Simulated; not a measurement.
# Ge(100) slab, H on both faces (90 atoms): cheaper and dearer calculations compared, part 2 of 3

Aim: see how far forces, energy and gap of Ge(100) slab, H on both faces (90 atoms) move when the settings change, and what each change costs. A setting counts as converged where the r.m.s. difference of forces stays under 1 % of the r.m.s. force.

Kohn-Sham DFT, PBE, PAW (set soft_2), plane waves.

The cell: 54 Ge and 36 H. Only the Γ point is sampled in the main run, in a cell whose shortest periodic width is 12 Å.

So far. Step 3 (Functional r2SCAN (500 eV)): Forces differ from the reference by 103 meV/Å r.m.s., 26 % of their size; the gap by +0.37 eV. Step 4 (Dispersion D3(BJ)): Forces differ from the reference by 24 meV/Å r.m.s., 6.0 % of their size.

## 5. Isolated slab (cell lengthened by the program)

Periodic images along the normal couple through the vacuum; this run cuts them off.

This step: Kohn-Sham DFT, PBE, PAW (set soft_2), plane waves.

input.yaml reads:

```yaml
crystal:
  lattice:
    - [12.00243, 0.0, 0.0]
    - [0.0, 12.00243, 0.0]
    - [0.0, 0.0, 20.83919]
  atoms:
    [... the 90 atom lines of step 2 ...]
  periodic: [true, true, false]
kpoints:
  mp_grid: { grid: [1, 1, 1] }
hamiltonian:
  xc: pbe
scf:
  occupations: { method: fixed }
output:
  forces: true
  populations: true
  dos:
    method: { smearing: { sigma: 0.1 } }
    de: 0.1
    projected:
      site_lists:
        Ge: [Ge]
        H: [H]
        slab: [0, 1, 2, 3, 4, 5, 6, 7, 8, 9, 10, 11, 12, 13, 14, 15, 16, 17, 18, 19, 20, 21, 22, 23, 24, 25, 26, 27, 28, 29, 30, 31, 32, 33, 34, 35, 36, 37, 38, 39, 40, 41, 42, 43, 44, 45, 46, 47, 48, 49, 50, 51, 52, 53]
        hydrogen: [54, 55, 56, 57, 58, 59, 60, 61, 62, 63, 64, 65, 66, 67, 68, 69, 70, 71, 72, 73, 74, 75, 76, 77, 78, 79, 80, 81, 82, 83, 84, 85, 86, 87, 88, 89]
  eigenvalues: true
  write_density: true
  write_potential: true
  volumetric_format: npy
```

Command:

```bash
dft run input.yaml --threads 8 --pin off --max-ram 15872MiB --backend cpu --events-out ev --progress --plain --runs-dir out
```

Numbers of over 12 decimals in the logs are rounded to 6 here.

The program printed:

```text
Warning: crystal.periodic: the lattice vector that does not repeat stood 0.000° off the slab's normal, 20.839 Å along it as the deck builds it. The run solves the slab on a vector along the normal, 41.693 Å long, with every atom where it was (on the deck's vector they left 11.89 Å outside them, and the widest stretch free of ions among them is 1.38 Å). [...]
crystal.periodic: the lattice vector that does not repeat stood 0.000° off the slab's normal, 20.839 Å along it as the deck builds it. The run solves the slab on a vector along the normal, 41.693 Å long, with every atom where it was (on the deck's vector they left 11.89 Å outside them, [...]
[...]
Crystal: 90 atoms, lattice volume = 6006.156 Å³
Basis set: ecut = 420 eV, 117347 PW (Γ), exchange–correlation on 162×162×576 points (8 copies of the dense FFT grid, shifted against one another)
Bands: 486, of which v1, the nominal top of the filled ones, is band 396 counted from 1 (395 counted from 0)
Symmetry: 1 space group operations
[...]
k-points: 1
[...]
SCF iter   1: F=—  HF=-232481.334608 eV  |F-HF|=—  |Δ(HF+E_count)|=         —  Δρ=1.62e-3  dr2=1.85e-1  ethr=1.77e-3  ⟨swp⟩=6.0  Hψ=1614  notcnv=0  defer=82
[...]
SCF iter  10: F=—  HF=-232481.300308 eV  |F-HF|=—  |Δ(HF+E_count)|=   3.37e-7  Δρ=1.64e-6  dr2=2.21e-7  ethr=2.61e-10  ⟨swp⟩=3.0  Hψ=540  notcnv=0  defer=83
SCF iter  11: F=-232481.300308 eV  HF=-232481.300308 eV  |F-HF|=8.76e-8  |Δ(HF+E_count)|=   1.83e-7  Δρ=7.24e-7  dr2=2.65e-8  ethr=1.26e-11  ⟨swp⟩=27.0  Hψ=4846  notcnv=0
SCF 1 converged in 11 iterations: F = -232481.300308 eV  dr2 = 2.65e-8
[...]
SCF converged after 11 iterations
Free energy (F): -232481.300308 eV
[...]
Internal energy: -232481.300308 eV  (E = F + TS)
E sigma→0 (E₀):  -232481.300308 eV
Fermi energy:    -4.454792 eV
[...]
Σ components = -232481.300308   (vs F -232481.300308, Δ=0.00e0)
--- Forces (eV/Å), atoms counted from 1 ---
  atom   1  Ge     0.06087800    -0.43943420     1.31590420
  atom   2  Ge    -0.09914172    -0.53792471    -0.19705165
  atom   3  Ge    -0.00306854     0.14346826     0.32961630
  atom   4  Ge    -0.51787693     0.00455545     0.08784610
[...]
atom  90  H      0.02182371    -0.34295979     0.48360931
  max |Σ_I F_I| component: 1.72e-5 eV/Å
--- Band table (eV) ---
[...]
° read free of the cell's end (the report's vacuum.weakly_bound_levels)
  °? not known for the slab's own: over its row's bound_up_to_ev there, or no deeper under its free states than its continued_xc_part_ev in size
--- Löwdin populations: 90 sites ---
  site symbol       q [e]
     0     Ge     13.8137
     1     Ge     14.0052
     2     Ge     13.9757
[...]
89      H      1.0361
  spilling = 0.002580 (of n_electrons = 792.000000)
```

Elapsed: 75 s, on 8 threads of Arm Neoverse V2, shared host; peak memory 7.2 GiB.

The program notes that it set the height of the cell itself.

Forces differ from the reference by 0.32 meV/Å r.m.s., 0.08 % of their size.

The run gave:

- free energy: -232481.3003 eV
- free energy per atom: -2583.1256 eV/atom
- SCF cycles: 11
- r.m.s. force component: 0.4008 eV/Å
- longest force: 2.262 eV/Å
- Fermi energy: -4.455 eV
- gap (highest filled to lowest empty level): 1.222 eV
- potential 4.5 Å over the upper face: 4.483 eV
- potential 4.5 Å under the lower face: 4.427 eV
- spilling of the projection: 0.00258

Length of the force by element:

| element | coordination | atoms | mean length of the force (eV/Å) | spread | least | most |
| --- | --- | --- | --- | --- | --- | --- |
| Ge | all | 54 | 0.635 | 0.401 | 0.170 | 2.26 |
| H | all | 36 | 0.507 | 0.318 | 0.153 | 1.60 |

Löwdin charges by element (they lack the spilled electrons, 0.023 e an atom on average):

| element | coordination | atoms | mean charge (e) | spread | least | most |
| --- | --- | --- | --- | --- | --- | --- |
| Ge | all | 54 | 0.0639 | 0.0793 | -0.0101 | 0.186 |
| H | all | 36 | -0.0391 | 0.0026 | -0.0449 | -0.0324 |

By region:

| region | atoms | mean length of the force (eV/Å) |
| --- | --- | --- |
| slab | 54 | 0.635 |
| hydrogen | 36 | 0.507 |

Density of states as counts of states in windows of 1 eV (from the Fermi level), total and the larger projections:

| from (eV) | to (eV) | total | slab | Ge p | Ge s | H s | hydrogen |
| --- | --- | --- | --- | --- | --- | --- | --- |
| -14 | -13 | 0.0 | 0.0 | 0.0 | 0.0 | 0.0 | 0.0 |
| -13 | -12 | 0.1 | 0.1 | 0.0 | 0.1 | 0.0 | 0.0 |
| -12 | -11 | 10.1 | 9.3 | 1.6 | 7.7 | 0.7 | 0.7 |
| -11 | -10 | 18.6 | 16.8 | 3.9 | 12.9 | 1.7 | 1.7 |
| -10 | -9 | 25.0 | 20.7 | 4.8 | 15.9 | 4.2 | 4.2 |
| -9 | -8 | 14.0 | 11.7 | 3.4 | 8.2 | 2.2 | 2.2 |
| -8 | -7 | 12.9 | 11.1 | 4.4 | 6.6 | 1.7 | 1.7 |
| -7 | -6 | 18.3 | 15.8 | 7.5 | 8.3 | 2.2 | 2.2 |
| -6 | -5 | 14.5 | 9.7 | 6.8 | 2.9 | 4.6 | 4.6 |
| -5 | -4 | 16.5 | 9.1 | 6.5 | 2.6 | 7.2 | 7.2 |
| -4 | -3 | 29.9 | 27.2 | 25.3 | 1.8 | 2.4 | 2.4 |
| -3 | -2 | 31.1 | 25.1 | 24.7 | 0.3 | 5.8 | 5.8 |
| -2 | -1 | 44.7 | 40.5 | 39.4 | 1.0 | 4.0 | 4.0 |
| -1 | 0 | 14.9 | 14.3 | 14.3 | 0.0 | 0.5 | 0.5 |
| 0 | 1 | 1.5 | 1.4 | 1.4 | 0.0 | 0.0 | 0.0 |
| 1 | 2 | 22.0 | 20.0 | 10.3 | 9.6 | 1.1 | 1.1 |
| 2 | 3 | 35.9 | 30.1 | 22.5 | 7.5 | 2.5 | 2.5 |
| 3 | 4 | 27.0 | 18.6 | 15.4 | 3.2 | 2.5 | 2.5 |
| 4 | 5 | 50.8 | 30.7 | 26.2 | 4.5 | 4.8 | 4.8 |

With fixed occupations the program's Fermi level is the highest filled level; weight inside the gap is the broadening of levels at its edges.

Between -25 and -14 eV lie 540 more states.

The levels nearest the highest filled one (over half full), pooled over k-points and spins:

| level less the highest filled one (eV) | occupation |
| --- | --- |
| -0.445 | 2 |
| -0.386 | 2 |
| -0.286 | 2 |
| -0.228 | 2 |
| -0.0856 | 2 |
| 0 | 2 |
| 1.22 | 0 |
| 1.53 | 0 |
| 1.54 | 0 |
| 1.56 | 0 |
| 1.65 | 0 |
| 1.66 | 0 |

Planar average of the electrostatic potential energy along the normal, with the Fermi level as zero, after a running mean with a triangular window 4 Å wide at its base:

| height (Å) | potential energy (eV) |
| --- | --- |
| 0.0 | 4.43 |
| 1.2 | 4.43 |
| 2.3 | 4.43 |
| 3.6 | 4.36 |
| 4.8 | 3.25 |
| 5.9 | 0.21 |
| 7.1 | -2.58 |
| 8.3 | -3.45 |
| 9.6 | -3.52 |
| 10.7 | -3.51 |
| 11.9 | -3.48 |
| 13.0 | -3.28 |
| 14.2 | -1.71 |
| 15.5 | 1.97 |
| 16.6 | 4.09 |
| 17.8 | 4.47 |
| 19.0 | 4.48 |
| 20.1 | 4.48 |
| 21.4 | 4.48 |
| 22.6 | 4.48 |
| 23.7 | 4.48 |
| 24.9 | 4.48 |
| 26.1 | 4.48 |
| 27.4 | 4.48 |
| 28.5 | 4.48 |
| 29.7 | 4.48 |
| 30.8 | 4.46 |
| 32.0 | 4.44 |
| 33.3 | 4.43 |
| 34.5 | 4.43 |
| 35.6 | 4.43 |
| 36.8 | 4.43 |
| 37.9 | 4.43 |
| 39.2 | 4.43 |
| 40.4 | 4.43 |
| 41.5 | 4.43 |

## 6. K-mesh 2×2×1

Large cells are often run on few k-points; this run checks whether the reference had enough.

Edit input.yaml of step 5 so:

```diff
@@ -7,5 +7,4 @@
     [... the 90 atom lines of step 2 ...]
-  periodic: [true, true, false]
 kpoints:
-  mp_grid: { grid: [1, 1, 1] }
+  mp_grid: { grid: [2, 2, 1] }
 hamiltonian:
@@ -18,3 +17,3 @@
   dos:
-    method: { smearing: { sigma: 0.1 } }
+    method: { smearing: { sigma: 0.15 } }
     de: 0.1
@@ -27,4 +26 @@
   eigenvalues: true
-  write_density: true
-  write_potential: true
-  volumetric_format: npy
```

The program printed:

```text
[...]
Crystal: 90 atoms, lattice volume = 3002.059 Å³
Basis set: ecut = 420 eV, 58645 PW (Γ), exchange–correlation on 162×162×288 points (8 copies of the dense FFT grid, shifted against one another)
Bands: 486, of which v1, the nominal top of the filled ones, is band 396 counted from 1 (395 counted from 0)
Symmetry: 1 space group operations
[...]
k-points: 4
[...]
SCF iter   1: F=—  HF=-232487.530354 eV  |F-HF|=—  |Δ(HF+E_count)|=         —  Δρ=1.10e-3  dr2=6.91e-2  ethr=1.77e-3  ⟨swp⟩=4.8  Hψ=5985  notcnv=0  defer=337
[...]
SCF iter   9: F=—  HF=-232487.540962 eV  |F-HF|=—  |Δ(HF+E_count)|=   6.76e-7  Δρ=1.57e-6  dr2=1.23e-7  ethr=5.76e-10  ⟨swp⟩=2.0  Hψ=1982  notcnv=0  defer=337
SCF iter  10: F=-232487.540962 eV  HF=-232487.540962 eV  |F-HF|=1.27e-8  |Δ(HF+E_count)|=   1.03e-7  Δρ=6.89e-7  dr2=3.08e-8  ethr=1.26e-11  ⟨swp⟩=14.0  Hψ=10085  notcnv=0
SCF 1 converged in 10 iterations: F = -232487.540962 eV  dr2 = 3.08e-8
[...]
SCF converged after 10 iterations
Free energy (F): -232487.540962 eV
[...]
Internal energy: -232487.540962 eV  (E = F + TS)
E sigma→0 (E₀):  -232487.540962 eV
Fermi energy:    0.779766 eV
[...]
Σ components = -232487.540962   (vs F -232487.540962, Δ=0.00e0)
--- Forces (eV/Å), atoms counted from 1 ---
  atom   1  Ge     0.07240504    -0.42951305     1.28233095
  atom   2  Ge    -0.07608216    -0.52696677    -0.23865583
  atom   3  Ge    -0.00415157     0.13477763     0.34695606
  atom   4  Ge    -0.51057694     0.00755802     0.10473512
[...]
atom  90  H      0.02187746    -0.45297843     0.55110992
  max |Σ_I F_I| component: 1.65e-5 eV/Å
--- Band table (eV) ---
[...]
--- Löwdin populations: 90 sites ---
  site symbol       q [e]
     0     Ge     13.8201
     1     Ge     14.0046
     2     Ge     13.9729
[...]
89      H      1.0341
  spilling = 0.002605 (of n_electrons = 792.000000)
```

Elapsed: 2.9 min, on 8 threads; peak memory 13 GiB; 22 min of CPU time.

The program notes that it cut back its work space to fit the memory limit.

Forces differ from the reference by 48 meV/Å r.m.s., 12 % of their size, far over a tolerance of 1 %; the energy by -69 meV/atom and the gap by +0.015 eV. This is the tighter run, so the reference isn't converged in this setting (nor is this run shown to be).

## 7. Spin polarised

Spin is switched on, but no starting moments are typed.

Edit input.yaml of step 6 so:

```diff
@@ -8,3 +8,3 @@
 kpoints:
-  mp_grid: { grid: [2, 2, 1] }
+  mp_grid: { grid: [1, 1, 1] }
 hamiltonian:
@@ -17,3 +17,3 @@
   dos:
-    method: { smearing: { sigma: 0.15 } }
+    method: { smearing: { sigma: 0.08 } }
     de: 0.1
@@ -26 +26,3 @@
   eigenvalues: true
+magnetization:
+  spin_polarized: true
```

The program printed:

```text
[...]
Crystal: 90 atoms, lattice volume = 3002.059 Å³
Basis set: ecut = 420 eV, 58645 PW (Γ), exchange–correlation on 162×162×288 points (8 copies of the dense FFT grid, shifted against one another)
Bands: 486, of which v1, the nominal top of the filled ones, is band 396 counted from 1 (395 counted from 0)
Symmetry: 1 space group operations
[...]
k-points: 1
[...]
SCF iter   1: F=—  HF=-232491.484201 eV  |F-HF|=—  |Δ(HF+E_count)|=         —  Δρ=1.94e-2 (↑1.94e-2 ↓1.94e-2)  dr2=3.90e1  dr2_m=0.00e0  M=0.000 μB ∫|m|=0.000 μB  β_m=0.30  ethr=3.10e-3  ⟨swp⟩=5.0  Hψ=1499  notcnv=0  defer=81
[...]
spin=Collinear: Resta preconditioning applied to the charge; magnetization (m = ρ↑ − ρ↓) channel mixes plain (no charge-response kernel on spin).
SCF iter   2: F=—  HF=-232485.779500 eV  |F-HF|=—  |Δ(HF+E_count)|=    5.70e0  Δρ=1.31e-2 (↑1.31e-2 ↓1.31e-2)  dr2=1.82e1  dr2_m=0.00e0  M=0.000 μB ∫|m|=0.000 μB  β_m=0.61  ethr=3.10e-3  ⟨swp⟩=2.0  Hψ=560  notcnv=0  defer=81
SCF iter   3: F=—  HF=-232482.202343 eV  |F-HF|=—  |Δ(HF+E_count)|=    3.58e0  Δρ=2.44e-3 (↑2.44e-3 ↓2.44e-3)  dr2=6.06e0  dr2_m=0.00e0  M=0.000 μB ∫|m|=0.000 μB  β_m=0.48  ethr=2.30e-3  ⟨swp⟩=4.0  Hψ=542  notcnv=0  defer=83
[...]
SCF iter  11: F=—  HF=-232481.300331 eV  |F-HF|=—  |Δ(HF+E_count)|=   1.15e-6  Δρ=1.21e-6 (↑1.21e-6 ↓1.21e-6)  dr2=2.16e-7  dr2_m=0.00e0  M=0.000 μB ∫|m|=0.000 μB  β_m=0.53  ethr=1.85e-10  ⟨swp⟩=2.0  Hψ=531  notcnv=0  defer=81
SCF iter  12: F=-232481.300331 eV  HF=-232481.300331 eV  |F-HF|=6.55e-9  |Δ(HF+E_count)|=   9.09e-8  Δρ=4.54e-7 (↑4.54e-7 ↓4.54e-7)  dr2=3.12e-8  dr2_m=0.00e0  M=0.000 μB ∫|m|=0.000 μB  ethr=1.26e-11  ⟨swp⟩=15.0  Hψ=2372  notcnv=0
SCF 1 converged in 12 iterations: F = -232481.300331 eV  dr2 = 3.12e-8
[...]
SCF converged after 12 iterations
Magnetization: 0.0000 μB (396.0000 up, 396.0000 down)
Absolute magnetization: 0.0000 μB (∫|ρ↑−ρ↓|)
[...]
Per-site moments (μB) at R_I (Å): [(0.0, 0.609927), (0.0, 0.994346), (0.0, 0.994346), (0.0, 0.993357), (0.0, 0.999196), (0.0, 0.625645), (0.0, 0.620694), (0.0, 1.000446), [...]
Free energy (F): -232481.300331 eV
[...]
Internal energy: -232481.300331 eV  (E = F + TS)
E sigma→0 (E₀):  -232481.300331 eV
Fermi energy:    0.845920 eV
[...]
Σ components = -232481.300331   (vs F -232481.300331, Δ=0.00e0)
--- Forces (eV/Å), atoms counted from 1 ---
  atom   1  Ge     0.06088685    -0.43944881     1.31489360
  atom   2  Ge    -0.09915087    -0.53791807    -0.19718335
  atom   3  Ge    -0.00308281     0.14346023     0.32959851
  atom   4  Ge    -0.51786744     0.00453701     0.08779902
[...]
atom  90  H      0.02181868    -0.34303666     0.48409777
  max |Σ_I F_I| component: 1.24e-4 eV/Å
--- Band table (eV) ---
[...]
--- Löwdin populations: 90 sites ---
  site symbol       q [e]    m [muB]
     0     Ge     13.8135     0.0000
     1     Ge     14.0052     0.0000
     2     Ge     13.9757     0.0000
[...]
89      H      1.0362     0.0000
  spilling = 0.002580 (of n_electrons = 792.000000)
```

Elapsed: 37 s, on 8 threads; peak memory 4.5 GiB.

The program notes that spin was on with no starting moments.

Forces differ from the reference by 0.009 meV/Å r.m.s., 0.0022 % of their size. The run ended on the unpolarised solution; from a start without moments that doesn't show that none is preferred.

Numbers from this run:

* free energy: -232481.3003 eV
* free energy per atom: -2583.1256 eV/atom
* SCF cycles: 12
* r.m.s. force component: 0.4008 eV/Å
* longest force: 2.261 eV/Å
* Fermi energy: 0.8459 eV
* gap (highest filled to lowest empty level): 1.222 eV
* spilling of the projection: 0.00258

Length of the force by element:

| element | coordination | atoms | mean length of the force (eV/Å) | spread | least | most |
| --- | --- | --- | --- | --- | --- | --- |
| Ge | all | 54 | 0.635 | 0.400 | 0.170 | 2.26 |
| H | all | 36 | 0.507 | 0.318 | 0.153 | 1.60 |

Löwdin charges by element (they lack the spilled electrons, 0.023 e an atom on average):

| element | coordination | atoms | mean charge (e) | spread | least | most |
| --- | --- | --- | --- | --- | --- | --- |
| Ge | all | 54 | 0.0639 | 0.0793 | -0.0101 | 0.186 |
| H | all | 36 | -0.0391 | 0.0026 | -0.0448 | -0.0325 |

By region:

| region | atoms | mean length of the force (eV/Å) |
| --- | --- | --- |
| slab | 54 | 0.635 |
| hydrogen | 36 | 0.507 |

States in the cell by windows of 1 eV, zero at the Fermi level; the larger projections on atomic orbitals stand beside the total:

| from (eV) | to (eV) | total up | total down | slab | Ge p | Ge s | H s | hydrogen |
| --- | --- | --- | --- | --- | --- | --- | --- | --- |
| -14 | -13 | 0.0 | 0.0 | 0.0 | 0.0 | 0.0 | 0.0 | 0.0 |
| -13 | -12 | 0.0 | 0.0 | 0.1 | 0.0 | 0.1 | 0.0 | 0.0 |
| -12 | -11 | 5.3 | 5.3 | 9.7 | 1.6 | 8.1 | 0.7 | 0.7 |
| -11 | -10 | 9.1 | 9.1 | 16.4 | 3.8 | 12.6 | 1.7 | 1.7 |
| -10 | -9 | 12.7 | 12.7 | 20.9 | 4.8 | 16.1 | 4.3 | 4.3 |
| -9 | -8 | 6.9 | 6.9 | 11.6 | 3.4 | 8.1 | 2.1 | 2.1 |
| -8 | -7 | 6.3 | 6.3 | 10.8 | 4.3 | 6.5 | 1.6 | 1.6 |
| -7 | -6 | 9.1 | 9.1 | 15.8 | 7.5 | 8.3 | 2.2 | 2.2 |
| -6 | -5 | 7.3 | 7.3 | 9.8 | 6.9 | 2.9 | 4.6 | 4.6 |
| -5 | -4 | 8.3 | 8.3 | 9.1 | 6.6 | 2.6 | 7.3 | 7.3 |
| -4 | -3 | 15.0 | 15.0 | 27.2 | 25.3 | 1.8 | 2.4 | 2.4 |
| -3 | -2 | 15.6 | 15.6 | 25.2 | 24.8 | 0.3 | 5.9 | 5.9 |
| -2 | -1 | 22.3 | 22.3 | 40.5 | 39.5 | 1.0 | 3.9 | 3.9 |
| -1 | 0 | 7.4 | 7.4 | 14.2 | 14.2 | 0.0 | 0.5 | 0.5 |
| 0 | 1 | 0.7 | 0.7 | 1.4 | 1.4 | 0.0 | 0.0 | 0.0 |
| 1 | 2 | 11.0 | 11.0 | 20.0 | 10.3 | 9.7 | 1.1 | 1.1 |
| 2 | 3 | 18.0 | 18.0 | 30.1 | 22.5 | 7.5 | 2.5 | 2.5 |
| 3 | 4 | 13.5 | 13.5 | 18.4 | 15.2 | 3.2 | 2.5 | 2.5 |
| 4 | 5 | 24.5 | 24.5 | 30.9 | 26.3 | 4.6 | 4.8 | 4.8 |

The curve was stored every 0.10 eV, coarse against its broadening of 0.08 eV, so these counts are rough.

With fixed occupations the program's Fermi level is the highest filled level; weight inside the gap is the broadening of levels at its edges.

Between -25 and -14 eV lie 540 more states.

The levels nearest the highest filled one (over half full), pooled over k-points and spins:

| level less the highest filled one (eV) | occupation |
| --- | --- |
| -0.228 | 1 |
| -0.228 | 1 |
| -0.0856 | 1 |
| -0.0856 | 1 |
| 0 | 1 |
| 0 | 1 |
| 1.22 | 0 |
| 1.22 | 0 |
| 1.53 | 0 |
| 1.53 | 0 |
| 1.54 | 0 |
| 1.54 | 0 |

## 8. Own harder PAW set (820 eV)

The potentials are swapped, which tests an error that a higher cutoff doesn't remove. Both sets freeze the same number of core electrons. Besides, the cutoff goes from 420 to 820 eV.

This step: Kohn-Sham DFT, PBE, PAW (dft set), plane waves.

Edit input.yaml of step 7 so:

```diff
@@ -11,2 +11,3 @@
   xc: pbe
+  pseudopotentials: { kind: paw, source: dft }
 scf:
@@ -26,3 +27 @@
   eigenvalues: true
-magnetization:
-  spin_polarized: true
```

The program printed:

```text
[...]
Crystal: 90 atoms, lattice volume = 3002.059 Å³
Basis set: ecut = 820 eV, 160013 PW (Γ), exchange–correlation on 240×240×400 points (8 copies of the dense FFT grid, shifted against one another)
Bands: 486, of which v1, the nominal top of the filled ones, is band 396 counted from 1 (395 counted from 0)
Symmetry: 1 space group operations
[...]
k-points: 1
[...]
SCF iter   1: F=—  HF=-232720.609294 eV  |F-HF|=—  |Δ(HF+E_count)|=         —  Δρ=3.84e-2  dr2=3.93e1  ethr=3.10e-3  ⟨swp⟩=8.0  Hψ=2049  notcnv=0  defer=87
[...]
SCF iter  12: F=—  HF=-232709.234340 eV  |F-HF|=—  |Δ(HF+E_count)|=   1.09e-7  Δρ=1.44e-6  dr2=2.23e-7  ethr=8.86e-11  ⟨swp⟩=4.0  Hψ=932  notcnv=0  defer=84
SCF iter  13: F=-232709.234340 eV  HF=-232709.234340 eV  |F-HF|=2.53e-9  |Δ(HF+E_count)|=   5.62e-9  Δρ=6.72e-7  dr2=1.04e-8  ethr=1.26e-11  ⟨swp⟩=23.0  Hψ=4217  notcnv=0
SCF 1 converged in 13 iterations: F = -232709.234340 eV  dr2 = 1.04e-8
[...]
SCF converged after 13 iterations
Free energy (F): -232709.234340 eV
[...]
Internal energy: -232709.234340 eV  (E = F + TS)
E sigma→0 (E₀):  -232709.234340 eV
Fermi energy:    1.402257 eV
[...]
Σ components = -232709.234340   (vs F -232709.234340, Δ=0.00e0)
--- Forces (eV/Å), atoms counted from 1 ---
  atom   1  Ge     0.06068557    -0.43866618     1.29993605
  atom   2  Ge    -0.09910265    -0.53774852    -0.19810590
  atom   3  Ge    -0.00319579     0.14349670     0.32931555
  atom   4  Ge    -0.51774887     0.00450306     0.08780834
[...]
atom  90  H      0.02217002    -0.33205964     0.47564621
  max |Σ_I F_I| component: 6.41e-6 eV/Å
--- Band table (eV) ---
[...]
--- Löwdin populations: 90 sites ---
  site symbol       q [e]
     0     Ge     13.7917
     1     Ge     14.0019
     2     Ge     13.9732
[...]
89      H      1.0446
  spilling = 0.002834 (of n_electrons = 792.000000)
```

It took 1.8 min on 8 threads; peak memory 9.7 GiB; 14 min of CPU time.

Keys that differ from the reference: hamiltonian.pseudopotentials.kind = "paw" and hamiltonian.pseudopotentials.source = "dft".

Forces differ from the reference by 5.9 meV/Å r.m.s., 1.5 % of their size; the gap by +0.0059 eV.

## 9. What each setting buys

Differences are against the plane-wave reference (Kohn-Sham DFT, PBE, PAW (set soft_2), plane waves), whose r.m.s. force component is 0.401 eV/Å. Energies are set beside the reference only for runs with its functional, potentials and electron count. Times are for 8 threads of Arm Neoverse V2, shared host. The reference's time includes Bader charges, ELF and grids, which some other runs skip.

| run | Δ force, r.m.s. (meV/Å) | share of r.m.s. force (%) | Δ energy (meV/atom) | Δ gap (eV) | cycles | time | host memory (GiB) |
| --- | --- | --- | --- | --- | --- | --- | --- |
| reference | - | - | - | - | 10 | 3.7 min | 3.9 |
| functional r2SCAN (500 eV) | 103 | 25.7 | - | 0.372 | 10 | 67 s | 8.2 |
| dispersion D3(BJ) | 24.1 | 6.01 | - | 0 | 10 | 31 s | 3.9 |
| isolated slab (cell lengthened by the program) | 0.32 | 0.08 | 3.0e-4 | -1.0e-4 | 11 | 75 s | 7.2 |
| k-mesh 2×2×1 | 48.4 | 12.1 | -69.3 | 0.0149 | 10 | 2.9 min | 13 |
| spin polarised § | 0.009 | 0.0022 | 0 | 0 | 12 | 37 s | 4.5 |
| own harder PAW set (820 eV) | 5.91 | 1.48 | - | 0.0059 | 13 | 1.8 min | 9.7 |

§ No starting moments were typed, so this run doesn't test for magnetism.

[end of part 2 of 3]

[Logs are printed without paths, hosts, clocks, repeated set-up lines and the standing remarks that a program may print on its own settings, such as how far it seeks lower states.]

[Hosts, paths, dates, database ids (printed as entryN), source tags and the programs' standing remarks are cut or masked in the printed files.]
